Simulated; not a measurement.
# A frame of glassy nearly rigid carbon from 4800 K (160 atoms) under strain, part 2 of 4

Aim: relax a frame of glassy nearly rigid carbon from 4800 K (160 atoms), then change its volume and shape to read moduli from the stress.

Kohn-Sham DFT, PBE, PAW (set soft_2), plane waves.

The cell: 160 C. The network of bonds at the start is that of the classical potential that made the cell. The Brillouin zone is sampled at Γ only.

So far. Step 2 (Single point at the start): The r.m.s. force at the start is 3.2 eV/Å. Step 3 (Cell and atoms relaxed): The relaxation converged after 75 steps, with a largest force component of 0.016 eV/Å.

### 4. Single point at the relaxed geometry

One more single point at the end of the walk gives the fuller output and checks the residual forces.

input.yaml reads:

```yaml
crystal:
  lattice:
    - [11.43624, -0.12994, -0.05873]
    - [-0.12994, 11.74273, -0.12352]
    - [-0.05873, -0.12352, 11.61486]
  atoms:
    - { symbol: C, position: [0.6393, 0.89676, 0.49391] }
    - { symbol: C, position: [0.8692, 0.64583, 0.77905] }
    - { symbol: C, position: [0.39542, 0.31043, 0.05777] }
    - { symbol: C, position: [0.18866, 0.27131, 0.3392] }
    - { symbol: C, position: [0.9721, 0.75899, 0.19962] }
    - { symbol: C, position: [0.78276, 0.02394, 0.55768] }
    [... 148 atom lines left out ...]
    - { symbol: C, position: [0.50896, 0.4688, 0.99962] }
    - { symbol: C, position: [0.28893, 0.86638, 0.34375] }
    - { symbol: C, position: [0.15056, 0.23044, 0.85169] }
    - { symbol: C, position: [0.73653, 0.78237, 0.88427] }
    - { symbol: C, position: [0.48139, 0.73159, 0.69936] }
    - { symbol: C, position: [0.67669, 0.56834, 0.73715] }
kpoints:
  mp_grid: { grid: [1, 1, 1] }
hamiltonian:
  xc: pbe
scf:
  occupations: { method: fermi_dirac, width: 0.05 }
output:
  forces: true
  stress: true
  populations: intrinsic
  dos:
    method: { smearing: { sigma: 0.1 } }
    de: 0.1
    projected: { site_lists: { C: [C] } }
  eigenvalues: true
  write_density: true
  write_potential: true
  volumetric_format: npy
```

Command:

```console
> dft run input.yaml --threads 4 --pin off --max-ram 8192MiB --backend cpu --events-out ev --progress --plain --runs-dir out
```

Numbers of over 12 decimals in the logs are rounded to 6 here.

The program printed:

```text
[...]
Crystal: 160 atoms, lattice volume = 1559.378 Å³
Basis set: ecut = 420 eV, 30473 PW (Γ), exchange–correlation on 160×160×160 points (8 copies of the dense FFT grid, shifted against one another)
Bands: 480, of which v1, the nominal top of the filled ones, is band 320 counted from 1 (319 counted from 0)
Symmetry: 1 space group operations
[...]
k-points: 1
[...]
SCF iter   1: F=—  HF=-40016.119696 eV  |F-HF|=—  |Δ(HF+E_count)|=         —  Δρ=1.52e-2  dr2=7.40e0  ethr=1.77e-3  ⟨swp⟩=6.0  Hψ=2126  notcnv=0  defer=104
[...]
SCF iter  15: F=-40015.021363 eV  HF=-40015.021363 eV  |F-HF|=3.74e-8  |Δ(HF+E_count)|=   1.92e-8  Δρ=1.74e-6  dr2=5.88e-8  ethr=1.56e-11  ⟨swp⟩=25.0  Hψ=4383  notcnv=0
SCF 1 converged in 15 iterations: F = -40015.021363 eV  dr2 = 5.88e-8
[...]
WARN: The input density's exchange-correlation potential varies sharply where the density is thin. Do not read a vacuum level from v_tot or v_xc, or from such a field of the output density. On a cell that repeats whose density bears no net charge and no dipole along the vacuum's axis use v_es (v_loc + v_h of the components); [...]
SCF converged after 15 iterations
Free energy (F): -40015.021363 eV
[...]
Internal energy: -40014.877584 eV  (E = F + TS)
E sigma→0 (E₀):  -40014.949473 eV
Entropy (-TS):   -0.143779 eV (-0.899 meV/atom)
Fermi energy:    5.772026 eV
[...]
--- Forces (eV/Å), atoms counted from 1 ---
  atom   1  C     -0.00098594     0.00716649     0.00301582
  atom   2  C      0.00214738     0.00424747    -0.00090911
  atom   3  C      0.00015911     0.00486997    -0.00407937
  atom   4  C      0.00289553     0.00034354    -0.00129967
  atom   5  C      0.00121746    -0.00032768    -0.00177469
  atom   6  C      0.00628237    -0.00188449     0.00045810
  atom   7  C      0.00356701     0.00157393     0.00379009
  atom   8  C     -0.00340095     0.00012371    -0.00095230
  atom   9  C      0.00041986     0.00200138     0.00044489
  atom  10  C     -0.00191771    -0.00071893    -0.00323833
  atom  11  C     -0.00231772    -0.00202597     0.00401291
  atom  12  C      0.00047507    -0.00088803     0.00012752
  atom  13  C     -0.00309474     0.00179621     0.01404373
  atom  14  C      0.00468916    -0.01716061    -0.01246842
[...]
atom 159  C      0.00674550    -0.00541634     0.00223718
  atom 160  C     -0.00362040    -0.00114639    -0.00157929
  max |Σ_I F_I| component: 2.27e-4 eV/Å
--- Stress (GPa, compression-positive) ---
        0.004357       0.000229       0.004409
        0.000229       0.008614       0.001786
        0.004409       0.001787       0.008838
  P = ⅓ Tr σ = 0.0073 GPa (0.073 kbar)
--- Band table (eV) ---
[...]
--- intrinsic populations: 160 sites ---
  site symbol       q [e]
     0      C      3.9736
     1      C      3.9936
     2      C      3.9968
[...]
159      C      3.9903
  spilling = -0.000000 (of n_electrons = 640.000000)
```

Elapsed: 18 s, on 4 threads of Intel Xeon 6975P-C (Granite Rapids), shared host; peak memory 2.3 GiB.

The program notes that the exchange-correlation potential is rough where the density is thin.

The run gave:

* free energy: -40015.0214 eV
* free energy per atom: -250.0939 eV/atom
* SCF cycles: 15
* pressure: 0.00727 GPa
* r.m.s. force component: 0.00429 eV/Å
* longest force: 0.0282 eV/Å
* Fermi energy: 5.772 eV
* levels partly filled by over 2 per cent: 3

Intrinsic-atomic-orbital charges by element and coordination:

| element | coordination | atoms | mean charge (e) | spread | least | most |
| --- | --- | --- | --- | --- | --- | --- |
| C | all | 160 | 0 | 0.0349 | -0.154 | 0.101 |
| C | 2 | 18 | -0.0385 | 0.0502 | -0.154 | 0.0492 |
| C | 3 | 124 | 0.0032 | 0.0304 | -0.0572 | 0.101 |
| C | 4 | 18 | 0.0166 | 0.01 | -0.001 | 0.0388 |

States in the cell by windows of 1 eV, zero at the Fermi level; the larger projections on atomic orbitals stand beside the total:

| from (eV) | to (eV) | total | C p | C s |
| --- | --- | --- | --- | --- |
| -18 | -17 | 21.7 | 6.4 | 15.0 |
| -17 | -16 | 28.1 | 9.5 | 18.2 |
| -16 | -15 | 27.0 | 10.6 | 16.1 |
| -15 | -14 | 24.3 | 10.9 | 13.1 |
| -14 | -13 | 25.3 | 13.2 | 11.8 |
| -13 | -12 | 26.1 | 15.3 | 10.5 |
| -12 | -11 | 26.0 | 17.3 | 8.5 |
| -11 | -10 | 26.7 | 19.8 | 6.5 |
| -10 | -9 | 34.3 | 28.0 | 6.0 |
| -9 | -8 | 43.3 | 38.0 | 4.9 |
| -8 | -7 | 48.3 | 44.1 | 3.8 |
| -7 | -6 | 47.0 | 43.8 | 2.8 |
| -6 | -5 | 46.7 | 43.9 | 2.5 |
| -5 | -4 | 41.5 | 39.3 | 1.9 |
| -4 | -3 | 38.5 | 36.7 | 1.6 |
| -3 | -2 | 40.1 | 38.4 | 1.6 |
| -2 | -1 | 35.6 | 34.0 | 1.4 |
| -1 | 0 | 27.0 | 25.2 | 1.5 |
| 0 | 1 | 21.7 | 20.2 | 1.2 |
| 1 | 2 | 27.3 | 25.1 | 1.5 |
| 2 | 3 | 31.5 | 28.3 | 2.1 |
| 3 | 4 | 33.0 | 28.7 | 2.5 |
| 4 | 5 | 23.3 | 18.9 | 2.3 |

Between -21 and -18 eV lie 32 more states.

The levels nearest the highest filled one (over half full), pooled over k-points and spins:

| level less the highest filled one (eV) | occupation |
| --- | --- |
| -0.363 | 2 |
| -0.323 | 2.00 |
| -0.264 | 2.00 |
| -0.242 | 2.00 |
| -0.0829 | 1.89 |
| 0 | 1.54 |
| 0.108 | 0.554 |
| 0.290 | 0.02 |
| 0.413 | 0.002 |
| 0.510 | 0 |
| 0.573 | 0 |
| 0.611 | 0 |

Valence density in the ac plane at fractional y = 0.137, with atoms of C within 0.2 Å of it. It is the smooth field of the valence electrons, not physical close to the nuclei.

Values in e/Å³, 13 rows by 16 columns, each cell a mean:
```
0.1 0.0 0.0 0.1 0.1 0.2 0.1 0.1 0.3 1.2 1.4 1.7 1.6 0.4 0.3 0.3
0.3 0.1 0.2 0.1 0.0 0.0 0.0 0.0 0.1 0.3 0.3 0.7 1.6 1.0 1.2 1.3
0.1 0.1 0.6 1.0 0.4 0.1 0.0 0.0 0.2 0.5 0.4 0.6 1.1 0.7 0.5 0.5
0.1 0.3 1.2 1.3 0.6 0.3 0.1 0.0 0.2 1.2 1.6 1.1 0.6 0.2 0.1 0.1
0.2 1.0 1.8 0.7 0.2 0.3 0.2 0.1 0.6 1.4 0.8 0.3 0.4 1.0 0.8 0.2
0.1 0.4 1.4 1.6 0.6 0.3 0.1 0.2 1.0 1.8 0.5 0.1 0.3 1.3 1.6 0.5
0.2 0.1 0.5 1.0 0.5 0.2 0.1 0.1 0.5 1.5 0.7 0.1 0.1 0.4 1.7 1.3
0.2 0.0 0.1 0.1 0.1 0.3 0.8 0.9 1.2 1.2 0.3 0.0 0.0 0.4 1.9 1.3
0.1 0.0 0.1 0.2 0.6 1.6 2.1 1.4 1.3 1.0 0.2 0.0 0.0 0.4 1.8 0.9
0.1 0.0 0.1 0.6 1.2 1.3 0.7 0.2 0.5 0.8 0.3 0.0 0.1 0.7 1.6 0.8
0.1 0.0 0.3 0.8 0.5 0.2 0.1 0.1 0.8 1.7 0.7 0.1 0.1 0.2 0.4 0.3
0.0 0.0 0.3 1.0 1.2 0.9 0.6 0.5 1.3 1.4 0.3 0.1 0.6 0.9 0.3 0.1
0.0 0.0 0.1 0.3 1.0 1.5 1.0 0.7 1.4 1.5 0.5 0.6 1.5 1.4 0.4 0.1
```
Columns run along a (11.4 Å), rows up along c (11.6 Å). Atoms in or near the plane, at fractional coordinates: C at (0.90, 0.27), C at (0.58, 0.17), C at (0.33, 0.30), C at (0.54, 0.06), C at (0.20, 0.54), C at (0.86, 0.60), C at (0.81, 0.05), C at (0.20, 0.76), C at (0.92, 0.39), C at (0.73, 0.95), C at (0.13, 0.64), C at (0.54, 0.37), C at (0.62, 0.71), C at (0.42, 0.36) and more.

Electrostatic potential energy in the ac plane at fractional y = 0.137, with atoms of C within 0.2 Å of it. With pseudopotentials it is smooth inside the atoms' cores, unlike the true potential.

Values in eV, 13 rows by 16 columns, each cell a mean:
```
  9  10  10  10   8   8   8   8   4 -26 -21 -43 -31   3   5   5
  5   8   8   8   9  10  10  10   9   5   5  -4 -28 -15 -24 -32
  8   8  -4 -22   3   8  10  10   8   4   2  -1 -14  -5   0  -1
  8   4 -15 -32   0   6   9   9   7 -28 -41 -12  -5   6   8   8
  7 -19 -48  -2   6   6   7   8  -5 -21  -6   6   4 -18 -10   7
  8   4 -22 -37   0   6   8   7 -15 -35   2   8   4 -31 -26   1
  8   9  -4 -17   2   7   9   8   2 -31  -9   8   9   4 -38 -29
  9  10   9   8   8   7 -13  -8 -23 -16   5   9  10   5 -37 -20
  9  10  10   7  -3 -31 -41 -25 -27 -15   7  10  10   3 -30 -10
  9  10   8  -5 -11 -33  -1   7   3  -3   6  10  10  -5 -49 -10
 10  10   7  -5   1   7   9   9  -9 -50  -7   9   9   6   2   6
 10  10   5 -19 -12 -11   2   3 -21 -21   4   8  -5 -12   5   9
 10  10   9   7 -17 -30  -6  -2 -36 -22   0   0 -28 -36   5  10
```
Columns run along a (11.4 Å; values clipped at the 3rd and 97th percentile), rows up along c (11.6 Å). Atoms in or near the plane, at fractional coordinates: C at (0.90, 0.27), C at (0.58, 0.17), C at (0.33, 0.30), C at (0.54, 0.06), C at (0.20, 0.54), C at (0.86, 0.60), C at (0.81, 0.05), C at (0.20, 0.76), C at (0.92, 0.39), C at (0.73, 0.95), C at (0.13, 0.64), C at (0.54, 0.37), C at (0.62, 0.71), C at (0.42, 0.36) and more.

Counting bands leaves a spacing of only 0.11 eV (at Γ alone), which the smearing bridges: 3 levels are partly filled by over 2 %, so a gap, if any, is small at this level. Intrinsic-atomic-orbital charges run from -0.15 to +0.10 e. Within 0.4 eV of the Fermi level the largest share is C p (93 % of the projected weight).

### 5. Volume -3 %

The relaxed cell is scaled evenly and the atoms are relaxed again; the stress at the end gives one point of P(V).

input.yaml, the sections that differ from step 4:

```yaml
crystal:
  lattice:
    - [11.32071, -0.12863, -0.05814]
    - [-0.12863, 11.62411, -0.12227]
    - [-0.05814, -0.12227, 11.49753]
  atoms:
    [... the 160 atom lines of step 4 ...]
output:
  forces: true
  eigenvalues: true
  stress: true
relax:
  f_tol: 0.05
  max_steps: 70
# kpoints, hamiltonian, scf: as in step 4
```

The program printed:

```text
Warning: output.stress: scf.convergence.dr2_threshold = 1e-7 eV (the SCF's general default) is looser than the 1.08e-8 eV advised for a printed stress (1e-10 eV for each atom of the cell: 160, of which 108 are counted). What an SCF threshold leaves in a stress goes as its square root, and in the free energy as the threshold itself, and one threshold admits the most on a small cell: [...]
[...]
Crystal: 160 atoms, lattice volume = 1512.596 Å³
Basis set: ecut = 420 eV, 29557 PW (Γ), exchange–correlation on 160×160×160 points (8 copies of the dense FFT grid, shifted against one another)
Bands: 480, of which v1, the nominal top of the filled ones, is band 320 counted from 1 (319 counted from 0)
Symmetry: 1 space group operations
[...]
k-points: 1
[...]
SCF iter   1: F=—  HF=-40015.073521 eV  |F-HF|=—  |Δ(HF+E_count)|=         —  Δρ=1.56e-2  dr2=7.56e0  ethr=1.77e-3  ⟨swp⟩=6.0  Hψ=2128  notcnv=0  defer=105
[...]
SCF iter   9: F=—  HF=-40013.946392 eV  |F-HF|=—  |Δ(HF+E_count)|=   3.69e-6  Δρ=5.17e-5  dr2=6.28e-5  ethr=2.64e-8  ⟨swp⟩=2.0  Hψ=599  notcnv=0  defer=136
SCF iter  10: F=-40013.946369 eV  HF=-40013.946388 eV  |F-HF|=1.84e-5  |Δ(HF+E_count)|=   4.16e-6  Δρ=2.93e-5  dr2=2.31e-5  ethr=9.77e-9  ⟨swp⟩=20.0  Hψ=2939  notcnv=0
SCF 1 converged in 10 iterations: F = -40013.946369 eV  dr2 = 2.31e-5
[...]
relax step   1: F+E_penalty+E_count = -40013.94636921 eV  Δ(F+E_penalty+E_count) = +0.000e0 eV  max|allowed force component| = 6.926e-1 eV/Å  Δτ_max = 0.0000 Å  (10 SCF iters, dr2 threshold 6.25e-5 eV, accepted)
[...]
relax step   2: F+E_penalty+E_count = -40014.24754850 eV  Δ(F+E_penalty+E_count) = -3.012e-1 eV  max|allowed force component| = 3.060e-1 eV/Å  Δτ_max = 0.0509 Å  (8 SCF iters, dr2 threshold 3.00e-5 eV, accepted)
[...]
relax step   3: F+E_penalty+E_count = -40014.32843268 eV  Δ(F+E_penalty+E_count) = -8.088e-2 eV  max|allowed force component| = 1.565e-1 eV/Å  Δτ_max = 0.0435 Å  (10 SCF iters, dr2 threshold 5.85e-6 eV, accepted)
relax step   4: F+E_penalty+E_count = -40014.34468630 eV  Δ(F+E_penalty+E_count) = -1.625e-2 eV  max|allowed force component| = 1.172e-1 eV/Å  Δτ_max = 0.0163 Å  (9 SCF iters, dr2 threshold 4.78e-6 eV, accepted)
relax step   5: F+E_penalty+E_count = -40014.35382258 eV  Δ(F+E_penalty+E_count) = -9.136e-3 eV  max|allowed force component| = 5.807e-2 eV/Å  Δτ_max = 0.0173 Å  (9 SCF iters, dr2 threshold 3.59e-6 eV, accepted)
[...]
relax step   6: F+E_penalty+E_count = -40014.35627966 eV  Δ(F+E_penalty+E_count) = -2.457e-3 eV  max|allowed force component| = 3.859e-2 eV/Å  Δτ_max = 0.0098 Å  (10 SCF iters, accepted)
SCF converged after 10 iterations
Free energy (F): -40014.356280 eV
[...]
Internal energy: -40014.211024 eV  (E = F + TS)
E sigma→0 (E₀):  -40014.283652 eV
Entropy (-TS):   -0.145255 eV (-0.908 meV/atom)
Fermi energy:    6.082521 eV
[...]
Σ components = -40014.356280   (vs F -40014.356280, Δ=0.00e0)
--- Forces (eV/Å), atoms counted from 1 ---
  atom   1  C      0.00579610     0.00411265    -0.00444788
  atom   2  C     -0.00440738     0.00522309    -0.00296839
  atom   3  C      0.02693264     0.00325893     0.00475112
  atom   4  C      0.00518428     0.00814348     0.00110820
[...]
atom 160  C     -0.00101358    -0.00882754    -0.00373247
  max |Σ_I F_I| component: 1.15e-4 eV/Å
--- Stress (GPa, compression-positive) ---
        4.667062       0.422210       0.206707
        0.422210       4.697919       0.054208
        0.206707       0.054209       4.471353
  P = ⅓ Tr σ = 4.6121 GPa (46.121 kbar)
--- Band table (eV) ---
[...]
--- Relaxed structure (6 steps of the walk, 6 accepted, 0 SCFs on fresh bases) ---
  F+E_penalty+E_count = -40014.35627966 eV   max|allowed force component| = 3.859e-2 eV/Å
  atoms:
    - { symbol: C, position: [0.638424, 0.897204, 0.496473] }
    - { symbol: C, position: [0.870937, 0.645672, 0.776620] }
    - { symbol: C, position: [0.392219, 0.310560, 0.060188] }
    - { symbol: C, position: [0.188514, 0.268960, 0.336909] }
[...]
- { symbol: C, position: [0.678725, 0.566513, 0.737538] }
```

The job ended after 69 s (4 threads; peak memory 2.3 GiB).

The program notes that the SCF threshold is loose for the stress.

The relaxation converged after 6 steps, 0.410 eV below its start, with a largest force component of 0.039 eV/Å.

Volume -3 %: the energy stands 0.665 eV above that of the reference, at a pressure of 4.61 GPa.

### 6. Volume +3 %

The relaxed cell is scaled to another volume.

input.yaml, the sections that differ from step 5:

```yaml
crystal:
  lattice:
    - [11.54948, -0.13123, -0.05931]
    - [-0.13123, 11.859, -0.12474]
    - [-0.05931, -0.12474, 11.72987]
  atoms:
    [... the 160 atom lines of step 4 ...]
# kpoints, hamiltonian, scf, output, relax: as in step 5
```

The program printed:

```text
[...]
Crystal: 160 atoms, lattice volume = 1606.160 Å³
Basis set: ecut = 420 eV, 31417 PW (Γ), exchange–correlation on 160×160×160 points (8 copies of the dense FFT grid, shifted against one another)
Bands: 480, of which v1, the nominal top of the filled ones, is band 320 counted from 1 (319 counted from 0)
Symmetry: 1 space group operations
[...]
k-points: 1
[...]
SCF iter   1: F=—  HF=-40015.128516 eV  |F-HF|=—  |Δ(HF+E_count)|=         —  Δρ=1.48e-2  dr2=7.29e0  ethr=1.77e-3  ⟨swp⟩=6.0  Hψ=2119  notcnv=0  defer=104
[...]
SCF iter   8: F=—  HF=-40014.051754 eV  |F-HF|=—  |Δ(HF+E_count)|=   3.44e-5  Δρ=7.81e-5  dr2=1.35e-4  ethr=1.11e-7  ⟨swp⟩=3.0  Hψ=698  notcnv=0  defer=136
SCF iter   9: F=-40014.051722 eV  HF=-40014.051751 eV  |F-HF|=2.96e-5  |Δ(HF+E_count)|=   3.01e-6  Δρ=4.12e-5  dr2=4.10e-5  ethr=9.77e-9  ⟨swp⟩=20.0  Hψ=3164  notcnv=0
SCF 1 converged in 9 iterations: F = -40014.051722 eV  dr2 = 4.10e-5
[...]
relax step   1: F+E_penalty+E_count = -40014.05172170 eV  Δ(F+E_penalty+E_count) = +0.000e0 eV  max|allowed force component| = 6.115e-1 eV/Å  Δτ_max = 0.0000 Å  (9 SCF iters, dr2 threshold 6.25e-5 eV, accepted)
[...]
relax step   2: F+E_penalty+E_count = -40014.31582069 eV  Δ(F+E_penalty+E_count) = -2.641e-1 eV  max|allowed force component| = 2.657e-1 eV/Å  Δτ_max = 0.0531 Å  (9 SCF iters, dr2 threshold 2.34e-5 eV, accepted)
[...]
relax step   3: F+E_penalty+E_count = -40014.37166523 eV  Δ(F+E_penalty+E_count) = -5.584e-2 eV  max|allowed force component| = 1.613e-1 eV/Å  Δτ_max = 0.0325 Å  (11 SCF iters, dr2 threshold 4.41e-6 eV, accepted)
relax step   4: F+E_penalty+E_count = -40014.38418378 eV  Δ(F+E_penalty+E_count) = -1.252e-2 eV  max|allowed force component| = 1.332e-1 eV/Å  Δτ_max = 0.0244 Å  (10 SCF iters, dr2 threshold 4.91e-6 eV, accepted)
relax step   5: F+E_penalty+E_count = -40014.39051642 eV  Δ(F+E_penalty+E_count) = -6.333e-3 eV  max|allowed force component| = 8.547e-2 eV/Å  Δτ_max = 0.0153 Å  (9 SCF iters, dr2 threshold 6.54e-6 eV, accepted)
relax step   6: F+E_penalty+E_count = -40014.39313430 eV  Δ(F+E_penalty+E_count) = -2.618e-3 eV  max|allowed force component| = 5.220e-2 eV/Å  Δτ_max = 0.0077 Å  (9 SCF iters, dr2 threshold 3.01e-6 eV, accepted)
[...]
relax step   7: F+E_penalty+E_count = -40014.39433672 eV  Δ(F+E_penalty+E_count) = -1.202e-3 eV  max|allowed force component| = 3.062e-2 eV/Å  Δτ_max = 0.0062 Å  (11 SCF iters, accepted)
SCF converged after 11 iterations
Free energy (F): -40014.394337 eV
[...]
Internal energy: -40014.248060 eV  (E = F + TS)
E sigma→0 (E₀):  -40014.321198 eV
Entropy (-TS):   -0.146277 eV (-0.914 meV/atom)
Fermi energy:    5.479123 eV
[...]
Σ components = -40014.394337   (vs F -40014.394337, Δ=0.00e0)
--- Forces (eV/Å), atoms counted from 1 ---
  atom   1  C     -0.00421168     0.00049310     0.00221247
  atom   2  C      0.00578236    -0.00209905     0.00328389
  atom   3  C     -0.00866115     0.00356987    -0.00412323
  atom   4  C     -0.00103723     0.00159852     0.00470460
[...]
atom 160  C     -0.00061472     0.00451943     0.00333582
  max |Σ_I F_I| component: 1.34e-4 eV/Å
--- Stress (GPa, compression-positive) ---
       -4.333023      -0.347832      -0.162498
       -0.347832      -4.357567      -0.070175
       -0.162498      -0.070174      -4.109778
  P = ⅓ Tr σ = -4.2668 GPa (-42.668 kbar)
--- Band table (eV) ---
[...]
--- Relaxed structure (7 steps of the walk, 7 accepted, 0 SCFs on fresh bases) ---
  F+E_penalty+E_count = -40014.39433672 eV   max|allowed force component| = 3.062e-2 eV/Å
  atoms:
    - { symbol: C, position: [0.639728, 0.896527, 0.492441] }
    - { symbol: C, position: [0.867881, 0.645889, 0.781352] }
    - { symbol: C, position: [0.398223, 0.310044, 0.055906] }
    - { symbol: C, position: [0.188581, 0.273126, 0.341085] }
[...]
- { symbol: C, position: [0.674937, 0.569952, 0.737152] }
```

The job ended after 84 s (4 threads; peak memory 2.4 GiB).

The relaxation converged after 7 steps, 0.343 eV below its start, with a largest force component of 0.031 eV/Å.

Volume +3 %: the energy stands 0.627 eV above that of the reference, at a pressure of -4.27 GPa.

### 7. Volume -6 %

The relaxed cell is scaled to another volume.

Input and log are left out; they have the form of those shown for this kind of step.

Run time: 3.7 min. Hardware: 4 threads of Intel Xeon 6975P-C (Granite Rapids), shared host; peak memory 2.2 GiB; 14 min of CPU time.

The relaxation converged after 20 steps, 2.65 eV below its start, with a largest force component of 0.050 eV/Å.

Volume -6 %: the energy stands 1.86 eV above that of the reference, at a pressure of 7.79 GPa.

(Part 2 of 4 ends here.)

[Logs are printed without paths, hosts, clocks, repeated set-up lines and the standing remarks that a program may print on its own settings, such as how far it seeks lower states.]

[Hosts, paths, dates, database ids (printed as entryN), source tags and the programs' standing remarks are cut or masked in the printed files.]
